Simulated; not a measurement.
# H-capped C nanocrystal (octahedron) (34 atoms) in motion, part 3 of 3

Aim: follow H-capped C nanocrystal (octahedron) (34 atoms) for a short time with forces from DFT, then look at structure and electrons in the last frame.

Kohn-Sham DFT, RPBE+D4, PAW (set soft_2), plane waves.

So far. Step 3 (Dynamics started at 600 K): Over the second half of 200 fs the temperature averages 412 K with swings of 52 K r.m.s. The conserved energy stays within 0.41 meV/atom, peak to peak. From first frame to last H has the largest mean square displacement, 0.19 Å² at the end; the farthest move is 0.65 Å. The mean temperature of 412 K lies well off the 600 K of the input, so the thermostat hasn't yet brought the run to equilibrium. The run spans 0.20 ps, too short for its means to be equilibrium values.

## Step 5: Single point at the last frame

The last frame is solved again with fuller output, to read the electronic structure of a thermally displaced geometry.

File input.yaml:

```yaml
crystal:
  lattice:
    - [15.71737, 0.0, 0.0]
    - [0.0, 15.71737, 0.0]
    - [0.0, 0.0, 15.71737]
  atoms:
    - { symbol: C, position: [0.40076, 0.41044, 0.43447] }
    - { symbol: C, position: [0.3523, 0.47032, 0.49414] }
    - { symbol: C, position: [0.41896, 0.53098, 0.53574] }
    - { symbol: C, position: [0.47085, 0.35489, 0.48772] }
    [... 24 atom lines left out ...]
    - { symbol: H, position: [0.4985, 0.69019, 0.54581] }
    - { symbol: H, position: [0.57948, 0.67637, 0.47046] }
    - { symbol: H, position: [0.60946, 0.43437, 0.40889] }
    - { symbol: H, position: [0.68339, 0.47812, 0.54682] }
    - { symbol: H, position: [0.69438, 0.56223, 0.46943] }
    - { symbol: H, position: [0.65547, 0.61894, 0.59754] }
kpoints:
  mp_grid: { grid: [1, 1, 1] }
hamiltonian:
  xc: rpbe
  dispersion: d4
scf:
  occupations: { method: gaussian, width: 0.05 }
output:
  forces: true
  populations: true
  dos:
    method: { smearing: { sigma: 0.15 } }
    de: 0.1
    projected:
      site_lists:
        C: [C]
        H: [H]
        crystal: [0, 1, 2, 3, 4, 5, 6, 7, 8, 9, 10, 11, 12, 13]
        hydrogen: [14, 15, 16, 17, 18, 19, 20, 21, 22, 23, 24, 25, 26, 27, 28, 29, 30, 31, 32, 33]
  eigenvalues: true
  write_density: true
  write_potential: true
  volumetric_format: npy
```

Started as:

```sh
$ dft run input.yaml --threads 4 --pin off --max-ram 8192MiB --backend cpu --events-out ev --progress --plain --runs-dir out
```

Numbers of over 12 decimals in the logs are rounded to 6 here.

Log:

```text
[...]
Crystal: 34 atoms, lattice volume = 3882.752 Å³
Basis set: ecut = 420 eV, 75925 PW (Γ), exchange–correlation on 216×216×216 points (8 copies of the dense FFT grid, shifted against one another)
Bands: 72, of which v1, the nominal top of the filled ones, is band 38 counted from 1 (37 counted from 0)
Symmetry: 1 space group operations
[...]
k-points: 1
[...]
SCF iter   1: F=—  HF=-3858.487020 eV  |F-HF|=—  |Δ(HF+E_count)|=         —  Δρ=2.24e-3  dr2=3.22e-1  ethr=1.77e-3  ⟨swp⟩=10.0  Hψ=489  notcnv=0  defer=14
[...]
SCF iter   8: F=-3858.355277 eV  HF=-3858.355276 eV  |F-HF|=1.07e-7  |Δ(HF+E_count)|=   1.75e-7  Δρ=1.09e-6  dr2=2.64e-8  ethr=1.32e-10  ⟨swp⟩=28.0  Hψ=846  notcnv=0
SCF 1 converged in 8 iterations: F = -3858.355277 eV  dr2 = 2.64e-8
[...]
WARN: The output density's exchange-correlation potential varies sharply where the density is thin. Do not read a vacuum level from v_tot or v_xc, or from such a field of the output density. On a cell that repeats whose density bears no net charge and no dipole along the vacuum's axis use v_es (v_loc + v_h of the components); [...]
SCF converged after 8 iterations
Free energy (F): -3858.355277 eV
[...]
Internal energy: -3858.355277 eV  (E = F + TS)
E sigma→0 (E₀):  -3858.355277 eV
Fermi energy:    -2.973985 eV
[...]
--- Forces (eV/Å), atoms counted from 1 ---
  atom   1  C      0.96130790    -0.23227487     1.15756201
  atom   2  C      1.12485361    -0.50806582     0.90604790
  atom   3  C     -1.38746087    -0.15328936     0.29534080
  atom   4  C     -1.45620852    -0.35201256    -0.02630590
  atom   5  C     -1.22261378    -0.79574638     0.00761062
  atom   6  C     -3.25153802     0.72988262    -2.58476033
  atom   7  C      0.76310441     0.62845804    -0.03018653
  atom   8  C      3.33810216    -1.12253094     0.31027999
  atom   9  C      1.22893357    -0.47450457     0.03446848
  atom  10  C     -0.08386698     0.78515476    -0.16336665
  atom  11  C     -0.49050970    -1.69450131    -0.77328912
  atom  12  C      1.43705489     0.40193809     1.23674807
  atom  13  C     -0.53169238    -0.18124153     3.70933316
  atom  14  C     -1.27616574    -0.81097282    -1.07018236
[...]
atom  33  H      0.00241798     0.02207010    -0.92875969
  atom  34  H      0.04363277     0.55313870     0.62373050
  max |Σ_I F_I| component: 3.67e-5 eV/Å
--- Band table (eV) ---
[...]
--- Löwdin populations: 34 sites ---
  site symbol       q [e]
     0      C      4.1075
     1      C      4.2714
     2      C      4.1225
[...]
33      H      0.8150
  spilling = 0.011497 (of n_electrons = 76.000000)
```

The job ended after 11 s (4 threads of Arm Neoverse V2, shared host; peak memory 1.9 GiB; 41 s of CPU time).

The program notes that the exchange-correlation potential is rough where the density is thin.

Read from the output:

```yaml
free_energy: -3858.3553 eV
free_energy_per_atom: -113.4810 eV/atom
scf_cycles: 8
r_m_s_force_component: 0.9902 eV/Å
longest_force: 4.217 eV/Å
fermi_energy: -2.974 eV
spacing_of_highest_filled_and_lowest_empty_level: 5.017 eV
spilling_of_the_projection: 0.0115
```

Length of the force by element:

```csv
element,coordination,atoms,mean length of the force (eV/Å),spread,least,most
C,all,14,1.98,1.02,0.806,4.22
H,all,20,1.06,0.630,0.200,2.83
```

Löwdin charges by element (they lack the spilled electrons, 0.026 e an atom on average):

```csv
element,coordination,atoms,mean charge (e),spread,least,most
C,all,14,-0.176,0.0798,-0.299,-0.0958
H,all,20,0.167,0.0197,0.106,0.190
```

By region:

```csv
region,atoms,mean length of the force (eV/Å)
crystal,14,1.98
hydrogen,20,1.06
```

States in the cell by windows of 1 eV, zero at the Fermi level; the larger projections on atomic orbitals stand beside the total:

```csv
from (eV),to (eV),total,crystal,C p,H s,hydrogen,C s
-14,-13,3.4,2.7,0.8,0.6,0.6,1.9
-13,-12,0.0,0.0,0.0,0.0,0.0,0.0
-12,-11,5.4,4.2,2.0,1.1,1.1,2.2
-11,-10,6.5,5.1,3.5,1.2,1.2,1.6
-10,-9,0.1,0.1,0.1,0.0,0.0,0.0
-9,-8,3.7,2.6,2.2,1.1,1.1,0.4
-8,-7,7.0,5.1,4.5,1.8,1.8,0.6
-7,-6,10.6,8.0,7.7,2.4,2.4,0.3
-6,-5,7.5,5.6,5.5,1.9,1.9,0.1
-5,-4,7.6,6.0,5.9,1.6,1.6,0.1
-4,-3,9.4,7.1,7.0,2.3,2.3,0.0
-3,-2,4.2,3.1,3.0,1.1,1.1,0.0
-2,2,0.0,0.0,0.0,0.0,0.0,0.0
2,3,3.5,0.5,0.2,0.9,0.9,0.3
3,4,18.0,1.5,0.8,2.3,2.3,0.7
```

Between -19 and -14 eV lie 11 more states.

The levels nearest the highest filled one (over half full), pooled over k-points and spins:

```csv
level less the highest filled one (eV),occupation
-1.12,2
-1.02,2
-0.851,2
-0.581,2
-0.366,2
0,2
5.02,0
5.51,0
5.60,0
5.64,0
5.95,0
5.98,0
```

Electrostatic potential energy in the ac plane at fractional y = 0.574, with atoms of C and H within 0.2 Å of it. With pseudopotentials it is smooth inside the atoms' cores, unlike the true potential.

Values in eV, 13 rows by 16 columns, each cell a mean:
```
  0   0   0   0   0   0   0   0   0   0   0   0   0   0   0   0
  0   0   0   0   0   0   0   0   0   0   0   0   0   0   0   0
  0   0   0   0   0   0   0   0   0   0   0   0   0   0   0   0
  0   0   0   0   0   0   0   0  -4   0   0   0   0   0   0   0
  0   0   0   0   0   0   0  -1  -9  -6  -1   0   0   0   0   0
  0   0   0   0   0  -4  -8  -3  -4 -10  -7   0   0   0   0   0
  0   0   0   0   0  -1  -5 -10  -6  -4  -7  -5   0   0   0   0
  0   0   0   0   0   0  -1  -6  -8  -1  -1  -2   0   0   0   0
  0   0   0   0   0   0   0   0  -5  -2   0   0   0   0   0   0
  0   0   0   0   0   0   0   0   0   0   0   0   0   0   0   0
  0   0   0   0   0   0   0   0   0   0   0   0   0   0   0   0
  0   0   0   0   0   0   0   0   0   0   0   0   0   0   0   0
  0   0   0   0   0   0   0   0   0   0   0   0   0   0   0   0
```
Columns run along a (15.7 Å; values clipped at the 3rd and 97th percentile), rows up along c (15.7 Å). Atoms in or near the plane, at fractional coordinates: C at (0.47, 0.47), C at (0.60, 0.57), H at (0.38, 0.57), H at (0.54, 0.36), H at (0.52, 0.69), H at (0.69, 0.47).

Valence density in the ac plane at fractional y = 0.574, with atoms of C and H within 0.2 Å of it. It is the smooth field of the valence electrons, not physical close to the nuclei.

Ten steps, logarithmic in the rise over the least value, from '0' (0.0 e/Å³) to '9' (1.7 e/Å³), each cell a mean:
```
00000000000000000000000000000000000000000000
00000000000000000000000000000000000000000000
00000000000000000000000000000000000000000000
00000000000000000000000000000000000000000000
00000000000000000000000000000000000000000000
00000000000000000000011110000000000000000000
00000000000000000000135653210000000000000000
00000000000000000001358986431100000000000000
00000000000000122222357888765321000000000000
00000000000001357765445789998642100000000000
00000000000001368987655579998643100000000000
00000000000011245789987667788765310000000000
00000000000112223579999754567898520000000000
00000000000012222457898764334565310000000000
00000000000000011234567886321111000000000000
00000000000000011222346886310000000000000000
00000000000000001111112332100000000000000000
00000000000000000000000000000000000000000000
00000000000000000000000000000000000000000000
00000000000000000000000000000000000000000000
00000000000000000000000000000000000000000000
00000000000000000000000000000000000000000000
00000000000000000000000000000000000000000000
00000000000000000000000000000000000000000000
```
Columns run along a (15.7 Å), rows up along c (15.7 Å). Atoms in or near the plane, at fractional coordinates: C at (0.47, 0.47), C at (0.60, 0.57), H at (0.38, 0.57), H at (0.54, 0.36), H at (0.52, 0.69), H at (0.69, 0.47).

Mean Löwdin charges: C -0.18, H +0.17 e (they miss 1.1 % of the electrons, so they add up to more than the cell's charge). Charges this small depend on the projection, at times even in sign.

Local excerpt of 12 atoms (numbers count through the whole input) about C6, which bears the longest force; x, y, z are measured from there.

```csv
atom,x,y,z,distance (Å),bonds,Löwdin charge (e),Fx,Fy,Fz (eV/Å)
C6,0.00,0.00,0.00,0.00,4,-0.23,-3.25,0.73,-2.58
H23,0.48,-0.72,-0.71,1.12,1,0.17,-0.06,0.67,0.28
H22,-0.86,0.63,-0.66,1.26,1,0.11,2.02,-1.48,1.31
C7,0.94,0.98,0.61,1.49,4,-0.10,0.76,0.63,-0.03
C1,-0.80,-0.83,1.02,1.54,4,-0.11,0.96,-0.23,1.16
H15,-1.50,-1.42,0.45,2.12,1,0.19,-0.29,-0.80,-0.19
H24,1.45,1.61,-0.13,2.17,1,0.17,-0.02,-0.14,-0.30
C12,1.96,0.16,1.34,2.38,4,-0.11,1.44,0.40,1.24
C2,-1.57,0.11,1.95,2.51,4,-0.27,1.12,-0.51,0.91
C10,0.29,1.91,1.62,2.52,4,-0.11,-0.08,0.79,-0.16
C4,0.30,-1.70,1.85,2.53,4,-0.26,-1.46,-0.35,-0.03
H31,2.48,-0.45,0.61,2.59,1,0.18,0.06,-0.99,-0.32
```

The column of bonds counts only the pairs H-C within 1.34 Å, C-C within 1.85 Å; other neighbours, such as metal atoms beside each other in a compound, aren't counted, and periodic images can show an atom twice.

## Step 6: Results

```yaml
mean_temperature_second_half: 411.6 K
temperature_swing_second_half: 52.05 K
slope_of_the_conserved_energy_against_time_by_least_squares: 0.6099 meV/atom/ps
free_energy_per_atom: -113.4810 eV/atom
r_m_s_force_component: 0.9902 eV/Å
spacing_of_highest_filled_and_lowest_empty_level: 5.017 eV
wall_time_of_the_3_dft_runs: 25 min
```

**Reading.** Over the second half of 200 fs the temperature averages 412 K with swings of 52 K r.m.s. The conserved energy stays within 0.41 meV/atom, peak to peak. The mean temperature of 412 K lies well off the 600 K of the input, so the thermostat hasn't yet brought the run to equilibrium. The run spans 0.20 ps, too short for its means to be equilibrium values. Counting bonds as in the table, all C atoms have 4 and all H atoms have 1 bonded neighbour. Between filled and empty levels lie 5.02 eV (at Γ alone); a semilocal functional tends to put such gaps too low.

What to keep in mind: The name gives the shape as built, which the classical minimisation can have changed.

[Logs are printed without paths, hosts, clocks, repeated set-up lines and the standing remarks that a program may print on its own settings, such as how far it seeks lower states.]

[Hosts, paths, dates, database ids (printed as entryN), source tags and the programs' standing remarks are cut or masked in the printed files.]
